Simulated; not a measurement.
# Na2PC2N (built on the sites of a database entry of NaCN): from the cell to its phonons

Wanted: phonon frequencies of Na2PC2N (built on the sites of a database entry of NaCN) and what follows from them.

Program: an electronic-structure code. Level of theory: DFT PBEsol, scalar-relativistic, plane waves, PAW. Results are calculated unless marked as measured.

The structure was built from a prototype and need not be the compound's stable phase.

## 1. Set-up

Symmetry: Pmm2, No. 25, orthorhombic system. The conventional cell has a = 3.731 Å, b = 5.686 Å, c = 4.994 Å, α = 90.00°, β = 90.00°, γ = 90.00°. Nearest to Na lie 2 N at 2.56 Å and 4 C at 2.76 to 2.93 Å and 2 P at 2.89 Å. Na has 2 P at 2.56 Å and 4 C at 2.76 to 2.93 Å and 2 N at 2.89 Å nearest. Nearest to C lie 1 P at 1.20 Å and 4 Na at 2.76 to 2.93 Å. Nearest to C lie 1 N at 1.20 Å and 4 Na at 2.76 to 2.93 Å. N has 1 C at 1.20 Å and 4 Na at 2.56 to 2.89 Å nearest. P has 1 C at 1.20 Å and 4 Na at 2.56 to 2.89 Å nearest. Farther neighbours and most contacts between anions are not listed.

## 2. Coarse relaxation

A rough relaxation comes first, because large forces or stress need no tight tolerances yet.

input.yaml reads:

```yaml
crystal:
  lattice:
    - [3.7307, 0.0, 0.0]
    - [0.0, 5.68586, 0.0]
    - [0.0, 0.0, 4.99414]
  atoms:
    - { symbol: Na, position: [0.0, 0.0, 0.272582] }
    - { symbol: Na, position: [0.5, 0.5, 0.727418] }
    - { symbol: C, position: [0.0, 0.5, 0.134254] }
    - { symbol: C, position: [0.5, 0.0, 0.865746] }
    - { symbol: "N", position: [0.5, 0.0, 0.624595] }
    - { symbol: P, position: [0.0, 0.5, 0.375405] }
kpoints:
  mp_grid: { grid: [6, 4, 4] }
hamiltonian:
  xc: pbesol
scf:
  occupations: { method: gaussian, width: 0.1 }
output:
  forces: true
  stress: true
  eigenvalues: true
relax:
  adjacent_minimum: "off"
  f_tol: 0.05
  max_steps: 80
  cell: { stress_tol: 0.5 }
```

Started as:

```
$ dft run input.yaml --threads 8 --pin off --max-ram 14336MiB --backend cpu --events-out ev --progress --plain --runs-dir out
```

Numbers of over 12 decimals in the logs are rounded to 6 here.

Output:

```text
The last accepted step is kept in <dir> (removed where the run ends without a failure and the disk answers)
Engine: dft, aarch64-unknown-linux-gnu
Pseudopotentials: kind: paw
Pseudopotential: Na, paw, valence charge 9, recommended cutoff 420 eV (normal), Na.paw
Pseudopotential: C, paw, valence charge 4, recommended cutoff 420 eV (normal), C.paw
[...]
- [3.919754, 0, 7.35160061201152e-17]
    - [0, 5.467066, 0]
    - [9.841295917782511e-17, 0, 5.332012]
  atoms:
    - { symbol: Na, position: [-1.932690836293014e-17, 0, 0.185888] }
    - { symbol: Na, position: [0.500000, 0.500000, 0.850444] }
    - { symbol: C, position: [-1.1739646160490636e-18, 0.500000, 0.128988] }
    - { symbol: C, position: [0.500000, 0.0, 0.815103] }
    - { symbol: N, position: [0.500000, 0, 0.594408] }
    - { symbol: P, position: [1.109381227441138e-17, 0.500000, 0.425168] }
[key lines of the parts left out:]
SCF converged after 6 iterations
Free energy (F): -4561.489492 eV
Fermi energy:    2.351146 eV
P = ⅓ Tr σ = 0.2502 GPa (2.502 kbar)
```

The job ended after 15 s (8 threads of Arm Neoverse V1, shared host; peak memory 0.5 GiB; 1.8 min of CPU time).

The steps of the relaxation:

```csv
step,energy less that of the first step (eV),largest force component (eV/Å),pressure (GPa),volume (Å³)
1,0.0000,52.9261,32.17,105.94
2,-6.4545,14.1159,11.12,107.22
3,-7.4230,5.6174,4.53,112.63
4,-7.7029,1.3710,1.31,113.72
5,-7.7403,0.1373,0.12,114.10
6,-7.7462,0.1314,-0.07,114.08
7,-7.7476,0.0896,-0.06,114.16
8,-7.7477,0.0423,-0.01,114.26
9*,-7.7707,0.0273,0.25,114.26
```

Relaxation steps marked * repeat the geometry before them on a plane-wave basis chosen anew for their cell, so energy and pressure can jump there.

Forces are held to the 4 operations that the run works with; a distortion that breaks them can't arise in this run.

```csv
"conventional cell, symmetrised",before,after,change
a (Å),3.731,3.920,+5.1 %
b (Å),5.686,5.467,-3.8 %
c (Å),4.994,5.332,+6.8 %
volume (Å³/atom),17.66,19.04,+7.9 %
```

The atoms that moved most (Å, as changes of fractional coordinates times the final cell):

```csv
atom,dx,dy,dz,length
Na2,0.000,0.000,0.656,0.656
Na1,0.000,0.000,-0.462,0.462
C4,0.000,0.000,-0.270,0.270
P6,0.000,0.000,0.265,0.265
N5,0.000,0.000,-0.161,0.161
C3,0.000,0.000,-0.028,0.028
```

The relaxed structure:

```
Na C N P
1.0
     3.91975    0.00000    0.00000
     0.00000    5.46707    0.00000
     0.00000    0.00000    5.33201
Na C N P
2 2 1 1
Direct
  0.00000 0.00000 0.18589
  0.50000 0.50000 0.85044
  0.00000 0.50000 0.12899
  0.50000 0.00000 0.81510
  0.50000 0.00000 0.59441
  0.00000 0.50000 0.42517
```

A gap read on the k-mesh alone can miss the band edges.

This step gave:

```
pressure           : 0.2502 GPa
gap on the k-mesh  : 2.136 eV
volume per atom    : 19.04 Å³
direct gap on mesh : 2.192 eV
```

In this step the volume went from 17.66 to 19.04 Å³/atom.

## 3. Relaxation

The cell and atoms are relaxed, since residual forces and stress would shift the frequencies.

input.yaml reads:

```yaml
crystal:
  lattice:
    - [3.9197536165, 0.0, 0.0]
    - [0.0, 5.4670655758, 0.0]
    - [0.0, 0.0, 5.3320115165]
  atoms:
    - { symbol: Na, position: [0.0, 0.0, 0.1858877062] }
    - { symbol: Na, position: [0.5, 0.5, 0.8504444591] }
    - { symbol: C, position: [0.0, 0.5, 0.1289879724] }
    - { symbol: C, position: [0.5, 0.0, 0.8151034518] }
    - { symbol: "N", position: [0.5, 0.0, 0.5944081373] }
    - { symbol: P, position: [0.0, 0.5, 0.4251682732] }
kpoints:
  mp_grid: { grid: [6, 4, 4] }
hamiltonian:
  xc: pbesol
scf:
  occupations: { method: gaussian, width: 0.02 }
output:
  forces: true
  stress: true
  eigenvalues: true
  write_density: true
  write_potential: true
  elf: true
  volumetric_format: npy
relax:
  adjacent_minimum: "off"
  f_tol: 0.005
  max_steps: 80
  cell: { stress_tol: 0.05 }
```

Output:

```text
[...]
Crystal: 6 atoms, lattice volume = 114.263 Å³
Basis set: ecut = 420 eV, 2227 PW (Γ), exchange–correlation on 54×80×72 points (8 copies of the dense FFT grid, shifted against one another)
Bands: 24, of which v1, the nominal top of the filled ones, is band 18 counted from 1 (17 counted from 0)
Symmetry: 4 space group operations
[...]
k-points: 36 of 96 (time reversal used)
[...]
SCF iter   1: F=—  HF=-4561.495306 eV  |F-HF|=—  |Δ(HF+E_count)|=         —  Δρ=5.88e-3  dr2=5.47e-2  ethr=1.77e-3  ⟨swp⟩=6.8  Hψ=4399  notcnv=0
[...]
SCF iter   8: F=-4561.489492 eV  HF=-4561.489492 eV  |F-HF|=1.51e-8  |Δ(HF+E_count)|=   2.99e-7  Δρ=6.33e-6  dr2=5.10e-8  ethr=2.78e-10  ⟨swp⟩=13.9  Hψ=6920  notcnv=0
SCF 1 converged in 8 iterations: F = -4561.489492 eV  dr2 = 5.10e-8
[...]
relax step   1: F+E_penalty+E_count = -4561.48949239 eV  Δ(F+E_penalty+E_count) = +0.000e0 eV  max|allowed force component| = 2.716e-2 eV/Å  Δτ_max = 0.0000 Å  P = +0.250 GPa  Ω = 114.263 Å³  (8 SCF iters, dr2 threshold 1.00e-7 eV, accepted)
Crystal: 6 atoms, lattice volume = 115.468 Å³
Basis set: ecut = 420 eV, 2259 PW (Γ), exchange–correlation on 54×80×72 points (8 copies of the dense FFT grid, shifted against one another)
[...]
SCF iter   7: F=-4561.489707 eV  HF=-4561.489707 eV  |F-HF|=3.37e-9  |Δ(HF+E_count)|=   3.71e-8  Δρ=4.68e-6  dr2=3.17e-8  ethr=1.44e-9  ⟨swp⟩=9.8  Hψ=5083  notcnv=0
SCF 2 converged in 7 iterations: F = -4561.489707 eV  dr2 = 3.17e-8
relax step   2: F+E_penalty+E_count = -4561.48970670 eV  Δ(F+E_penalty+E_count) = -2.143e-4 eV  max|allowed force component| = 3.989e-2 eV/Å  Δτ_max = 0.0124 Å  P = +0.037 GPa  Ω = 115.468 Å³  energy of the carried Pulay correction = -1.324e-3 eV  (7 SCF iters, dr2 threshold 5.18e-7 eV, accepted)
Crystal: 6 atoms, lattice volume = 115.646 Å³
Basis set: ecut = 420 eV, 2267 PW (Γ), exchange–correlation on 54×80×72 points (8 copies of the dense FFT grid, shifted against one another)
[...]
SCF iter   6: F=-4561.489956 eV  HF=-4561.489956 eV  |F-HF|=3.31e-8  |Δ(HF+E_count)|=   2.28e-7  Δρ=6.29e-6  dr2=5.49e-8  ethr=2.76e-10  ⟨swp⟩=9.7  Hψ=6153  notcnv=0
SCF 3 converged in 6 iterations: F = -4561.489956 eV  dr2 = 5.49e-8
relax step   3: F+E_penalty+E_count = -4561.48995610 eV  Δ(F+E_penalty+E_count) = -2.494e-4 eV  max|allowed force component| = 1.728e-2 eV/Å  Δτ_max = 0.0150 Å  P = -0.017 GPa  Ω = 115.646 Å³  energy of the carried Pulay correction = -1.519e-3 eV  (6 SCF iters, dr2 threshold 9.94e-8 eV, accepted)
[...]
relax step   4: F+E_penalty+E_count = -4561.49022002 eV  Δ(F+E_penalty+E_count) = -2.639e-4 eV  max|allowed force component| = 1.301e-2 eV/Å  Δτ_max = 0.0268 Å  P = -0.005 GPa  Ω = 115.664 Å³  energy of the carried Pulay correction = -1.538e-3 eV  (7 SCF iters, dr2 threshold 1.87e-8 eV, accepted)
[...]
relax step   5: F+E_penalty+E_count = -4561.49023781 eV  Δ(F+E_penalty+E_count) = -1.779e-5 eV  max|allowed force component| = 3.322e-3 eV/Å  Δτ_max = 0.0033 Å  P = -0.003 GPa  Ω = 115.655 Å³  energy of the carried Pulay correction = -1.528e-3 eV  (7 SCF iters, dr2 threshold 1.06e-8 eV, accepted)
[...]
SCF iter   7: F=-4561.491999 eV  HF=-4561.491999 eV  |F-HF|=4.37e-11  |Δ(HF+E_count)|=  1.28e-10  Δρ=1.14e-7  dr2=2.31e-11  ethr=1.00e-12  ⟨swp⟩=5.8  Hψ=4229  notcnv=0
SCF 6 converged in 7 iterations: F = -4561.491999 eV  dr2 = 2.31e-11
relax step   6: F+E_penalty+E_count = -4561.49199911 eV  Δ(F+E_penalty+E_count) = -1.761e-3 eV  max|allowed force component| = 3.324e-3 eV/Å  Δτ_max = 0.0000 Å  P = +0.021 GPa  Ω = 115.655 Å³  stress off target by 3.90e-2 GPa  SCF on the basis re-selected at this cell (its energy is not comparable with the rows above)  (7 SCF iters)
[...]
SCF converged after 7 iterations
Free energy (F): -4561.491999 eV
[...]
Internal energy: -4561.491999 eV  (E = F + TS)
E sigma→0 (E₀):  -4561.491999 eV
Fermi energy:    2.280685 eV
[...]
--- Forces (eV/Å), atoms counted from 1 ---
  atom   1  Na    -0.00000000    -0.00000000    -0.00075699
  atom   2  Na    -0.00000000     0.00000000     0.00332392
  atom   3  C     -0.00000000    -0.00000000    -0.00199310
  atom   4  C      0.00000000     0.00000000     0.00149937
  atom   5  N     -0.00000000    -0.00000000    -0.00100949
  atom   6  P      0.00000000     0.00000000    -0.00106238
  max |Σ_I F_I| component: 1.32e-6 eV/Å
--- Stress (GPa, compression-positive) ---
        0.021512       0.000000       0.000000
        0.000000       0.001499      -0.000000
        0.000000      -0.000000       0.039037
  P = ⅓ Tr σ = 0.0207 GPa (0.207 kbar)
--- Band table (eV; the first three rows and the last of 36) ---
  k-point 0: bands = [... 14 lower, -1.1150, 0.0630, 0.2686, 0.7665, 4.3264, 5.3432, 6.8450, 6.9658, ... 2 higher]
  k-point 1: bands = [... 14 lower, -0.6852, -0.0620, 0.6299, 0.7559, 4.3862, 5.2932, 6.6084, 6.6967, ... 2 higher]
  k-point 2: bands = [... 14 lower, -0.3109, -0.1964, 0.7450, 1.0495, 4.4614, 5.2457, 6.4024, 6.4387, ... 2 higher]
  k-point 35: bands = [... 14 lower, -0.6171, -0.2129, -0.1796, 1.1714, 3.5564, 4.5110, 5.7940, 6.4495, ... 2 higher]
--- Relaxed structure (5 steps of the walk, 5 accepted, 1 SCFs on fresh bases) ---
[...]
cell:  # Å, volume = 115.6552 Å³
    - [3.952657, 1.3081767355561248e-18, -3.9660465034423925e-18]
    - [1.8245759039333006e-18, 5.434197, 0]
    - [-5.394983384239297e-18, 0, 5.384441]
  atoms:
    - { symbol: Na, position: [6.078275221398366e-19, 0, 0.177838] }
    - { symbol: Na, position: [0.5, 0.5, 0.851473] }
    - { symbol: C, position: [0, 0.5, 0.129567] }
    - { symbol: C, position: [0.5, 0, 0.818309] }
    - { symbol: N, position: [0.5, 0, 0.599742] }
    - { symbol: P, position: [1.584573711372971e-19, 0.5, 0.423070] }
```

The job ended after 11 s (8 threads; peak memory 0.52 GiB).

Relaxation path:

```csv
step,energy less that of the first step (eV),largest force component (eV/Å),pressure (GPa),volume (Å³)
1,0.0000,0.0272,0.25,114.26
2,-0.0002,0.0399,0.04,115.47
3,-0.0005,0.0173,-0.02,115.65
4,-0.0007,0.0130,-0.01,115.66
5,-0.0007,0.0033,0.00,115.66
6*,-0.0025,0.0033,0.02,115.66
```

Relaxation steps marked * repeat the geometry before them on a plane-wave basis chosen anew for their cell, so energy and pressure can jump there.

Forces are held to the 4 operations that the run works with; a distortion that breaks them can't arise in this run.

```csv
"conventional cell, symmetrised",before,after,change
a (Å),3.920,3.953,+0.8 %
b (Å),5.467,5.434,-0.6 %
c (Å),5.332,5.384,+1.0 %
volume (Å³/atom),19.04,19.28,+1.2 %
```

The atoms that moved most (Å, as changes of fractional coordinates times the final cell):

```csv
atom,dx,dy,dz,length
Na1,0.000,0.000,-0.043,0.043
N5,0.000,0.000,0.029,0.029
C4,0.000,0.000,0.017,0.017
P6,0.000,0.000,-0.011,0.011
Na2,0.000,0.000,0.006,0.006
```

The relaxed structure:

```cif
data_structure
_symmetry_space_group_name_H-M 'P 1'
_symmetry_Int_Tables_number 1
_cell_length_a 3.9527
_cell_length_b 5.4342
_cell_length_c 5.3844
_cell_angle_alpha 90.000
_cell_angle_beta 90.000
_cell_angle_gamma 90.000
_cell_volume 115.66
loop_
_atom_site_label
_atom_site_type_symbol
_atom_site_fract_x
_atom_site_fract_y
_atom_site_fract_z
_atom_site_occupancy
Na1 Na 0.00000 0.00000 0.17784 1
Na2 Na 0.50000 0.50000 0.85147 1
C3 C 0.00000 0.50000 0.12957 1
C4 C 0.50000 0.00000 0.81831 1
N5 N 0.50000 0.00000 0.59974 1
P6 P 0.00000 0.50000 0.42307 1
```

Numbers from this step:

- pressure: 0.02068 GPa
- gap on the k-mesh: 2.218 eV
- volume per atom: 19.28 Å³
- direct gap on mesh: 2.278 eV

ELF in the ac plane at fractional y = 0.000, with atoms of Na and C and N within 0.2 Å of it. It is the smooth field of the valence electrons, not physical close to the nuclei.

Values, 19 rows by 14 columns, each cell a mean:
```
0.01 0.02 0.12 0.53 0.88 0.95 0.96 0.97 0.96 0.94 0.82 0.39 0.05 0.01
0.01 0.05 0.33 0.72 0.87 0.91 0.90 0.89 0.91 0.90 0.85 0.63 0.19 0.03
0.02 0.08 0.40 0.67 0.76 0.69 0.46 0.33 0.52 0.74 0.75 0.62 0.28 0.06
0.02 0.08 0.35 0.57 0.66 0.56 0.27 0.15 0.35 0.62 0.64 0.52 0.25 0.06
0.02 0.07 0.31 0.52 0.66 0.73 0.70 0.67 0.72 0.72 0.63 0.46 0.22 0.05
0.01 0.07 0.29 0.52 0.70 0.81 0.82 0.80 0.82 0.78 0.65 0.46 0.20 0.04
0.01 0.06 0.30 0.54 0.70 0.71 0.49 0.34 0.56 0.74 0.67 0.48 0.21 0.04
0.01 0.06 0.31 0.60 0.75 0.72 0.41 0.21 0.51 0.76 0.73 0.53 0.20 0.04
0.01 0.05 0.29 0.62 0.81 0.86 0.80 0.74 0.82 0.86 0.77 0.54 0.18 0.03
0.01 0.02 0.19 0.55 0.81 0.91 0.93 0.93 0.93 0.89 0.76 0.44 0.10 0.02
0.01 0.01 0.05 0.29 0.67 0.87 0.92 0.93 0.91 0.83 0.57 0.19 0.02 0.01
0.05 0.03 0.01 0.05 0.30 0.67 0.81 0.84 0.79 0.56 0.20 0.03 0.01 0.03
0.45 0.35 0.12 0.02 0.03 0.18 0.34 0.39 0.31 0.11 0.02 0.03 0.19 0.38
0.60 0.60 0.40 0.09 0.01 0.02 0.05 0.06 0.04 0.01 0.01 0.16 0.50 0.60
0.34 0.52 0.57 0.23 0.02 0.01 0.01 0.02 0.01 0.01 0.04 0.35 0.60 0.47
0.23 0.46 0.58 0.24 0.02 0.03 0.09 0.13 0.08 0.02 0.04 0.36 0.60 0.39
0.48 0.57 0.49 0.13 0.03 0.22 0.53 0.63 0.47 0.12 0.02 0.22 0.57 0.55
0.57 0.48 0.20 0.03 0.19 0.69 0.91 0.94 0.88 0.52 0.10 0.05 0.30 0.52
0.22 0.13 0.03 0.12 0.59 0.92 0.96 0.97 0.96 0.85 0.43 0.07 0.05 0.16
```
Columns run along a (4.0 Å), rows up along c (5.4 Å). Atoms in or near the plane, at fractional coordinates: Na at (0.00, 0.18), C at (0.50, 0.82), N at (0.50, 0.60).

Electrostatic potential energy in the ac plane at fractional y = 0.000, with atoms of Na and C and N within 0.2 Å of it. With pseudopotentials it is smooth inside the atoms' cores, unlike the true potential.

Ten even steps from '0' (-68 eV) to '9' (7 eV), each cell a mean:
```
99999988899999
99999754589999
99998510269999
99998400169999
99999632479999
99999742589999
99999510279999
99998510169999
99999632479999
99999977899999
99999999999999
99999999999999
88999999999988
46899999999875
02689999999851
01689999999840
13789999999862
67899999999987
88999999999998
```
Columns run along a (4.0 Å; values clipped at the 3rd and 97th percentile), rows up along c (5.4 Å). Atoms in or near the plane, at fractional coordinates: Na at (0.00, 0.18), C at (0.50, 0.82), N at (0.50, 0.60).

Valence density in the ac plane at fractional y = 0.000, with atoms of Na and C and N within 0.2 Å of it. It is the smooth field of the valence electrons, not physical close to the nuclei.

Values in e/Å³, 19 rows by 14 columns, each cell a mean:
```
 0  0  0  0  0  0  1  1  1  0  0  0  0  0
 0  0  0  0  0  1  1  2  1  1  0  0  0  0
 0  0  0  0  0  1  2  2  2  1  0  0  0  0
 0  0  0  0  1  1  2  2  2  1  0  0  0  0
 0  0  0  0  1  1  2  3  2  1  0  0  0  0
 0  0  0  0  1  2  3  4  3  1  0  0  0  0
 0  0  0  0  1  2  3  4  3  1  0  0  0  0
 0  0  0  0  1  2  3  4  3  1  0  0  0  0
 0  0  0  0  0  1  3  3  2  1  0  0  0  0
 0  0  0  0  0  1  1  2  1  1  0  0  0  0
 0  0  0  0  0  0  0  0  0  0  0  0  0  0
 0  0  0  0  0  0  0  0  0  0  0  0  0  0
 1  0  0  0  0  0  0  0  0  0  0  0  0  0
 5  3  0  0  0  0  0  0  0  0  0  0  1  3
15  9  2  0  0  0  0  0  0  0  0  0  4 11
18 11  2  0  0  0  0  0  0  0  0  0  5 14
11  6  1  0  0  0  0  0  0  0  0  0  2  7
 2  1  0  0  0  0  0  0  0  0  0  0  0  1
 0  0  0  0  0  0  0  0  0  0  0  0  0  0
```
Columns run along a (4.0 Å), rows up along c (5.4 Å). Atoms in or near the plane, at fractional coordinates: Na at (0.00, 0.18), C at (0.50, 0.82), N at (0.50, 0.60).

In this step the volume went from 19.04 to 19.28 Å³/atom.

## 4. Relaxing to small forces for the phonons

Phonons need a cell at rest on their own settings, so the relaxation is repeated with tight tolerances on forces and stress on the k mesh and occupations of the first response run.

input.yaml reads:

```yaml
crystal:
  lattice:
    - [3.9526570505, 0.0, 0.0]
    - [0.0, 5.4341969384, 0.0]
    - [0.0, 0.0, 5.3844406021]
  atoms:
    - { symbol: Na, position: [0.0, 0.0, 0.1778382264] }
    - { symbol: Na, position: [0.5, 0.5, 0.8514734279] }
    - { symbol: C, position: [0.0, 0.5, 0.1295670756] }
    - { symbol: C, position: [0.5, 0.0, 0.8183091635] }
    - { symbol: "N", position: [0.5, 0.0, 0.5997422896] }
    - { symbol: P, position: [0.0, 0.5, 0.423069817] }
kpoints:
  mp_grid: { grid: [6, 4, 4] }
hamiltonian:
  xc: pbesol
scf:
  occupations: { method: fixed }
output:
  forces: true
  stress: true
  eigenvalues: true
relax:
  adjacent_minimum: "off"
  f_tol: 0.001
  max_steps: 60
  cell: { stress_tol: 0.01 }
```

Output:

```text
[...]
Crystal: 6 atoms, lattice volume = 115.655 Å³
Basis set: ecut = 420 eV, 2259 PW (Γ), exchange–correlation on 54×80×72 points (8 copies of the dense FFT grid, shifted against one another)
Bands: 24, of which v1, the nominal top of the filled ones, is band 18 counted from 1 (17 counted from 0)
Symmetry: 4 space group operations
[...]
k-points: 36 of 96 (time reversal used)
[...]
cell:  # Å, volume = 115.8063 Å³
    - [3.955857, 0.0, 0.0]
    - [0.0, 5.430641, 0.0]
    - [0.0, 0.0, 5.390643]
  atoms:
    - { symbol: Na, position: [0.0, 0.0, 0.176697] }
    - { symbol: Na, position: [0.5, 0.500000, 0.851813] }
    - { symbol: C, position: [0.0, 0.500000, 0.129532] }
    - { symbol: C, position: [0.5, 0.0, 0.818778] }
    - { symbol: N, position: [0.5, 0.0, 0.600465] }
    - { symbol: P, position: [0.0, 0.500000, 0.422716] }
[key lines of the parts left out:]
SCF converged after 7 iterations
Free energy (F): -4561.492003 eV
Fermi energy:    1.159124 eV
P = ⅓ Tr σ = 0.0031 GPa (0.031 kbar)
```

Wall time 8.8 s (8 threads); peak memory 0.52 GiB.

Relaxation path:

```csv
step,energy less that of the first step (eV),largest force component (eV/Å),pressure (GPa),volume (Å³)
1,0.0000,0.0033,0.02,115.66
2,0.0001,0.0040,0.00,115.79
3,0.0001,0.0013,0.00,115.80
4,0.0001,0.0007,0.00,115.81
5*,0.0000,0.0008,0.00,115.81
```

Relaxation steps marked * repeat the geometry before them on a plane-wave basis chosen anew for their cell, so energy and pressure can jump there.

Forces are held to the 4 operations that the run works with; a distortion that breaks them can't arise in this run.

```csv
"conventional cell, symmetrised",before,after,change
a (Å),3.953,3.956,+0.1 %
b (Å),5.434,5.431,-0.1 %
c (Å),5.384,5.391,+0.1 %
volume (Å³/atom),19.28,19.30,+0.1 %
```

The relaxed structure:

```
Na C N P
1.0
     3.95586    0.00000    0.00000
     0.00000    5.43064    0.00000
     0.00000    0.00000    5.39064
Na C N P
2 2 1 1
Direct
  0.00000 0.00000 0.17670
  0.50000 0.50000 0.85181
  0.00000 0.50000 0.12953
  0.50000 0.00000 0.81878
  0.50000 0.00000 0.60046
  0.00000 0.50000 0.42272
```

This step gave:

```yaml
pressure: 0.003117 GPa
gap_on_the_k_mesh: 2.228 eV
volume_per_atom: 19.30 Å³
direct_gap_on_mesh: 2.288 eV
```

The largest force component left is 0.78 meV/Å and the pressure is 0.003 GPa, within the tolerances set. The cell now holds 19.30 Å³/atom.

[end of part 1 of 3]

[Logs are printed without paths, hosts, clocks, repeated set-up lines and the standing remarks that a program may print on its own settings, such as how far it seeks lower states.]

[Hosts, paths, dates, database ids (printed as entryN), source tags and the programs' standing remarks are cut or masked in the printed files.]
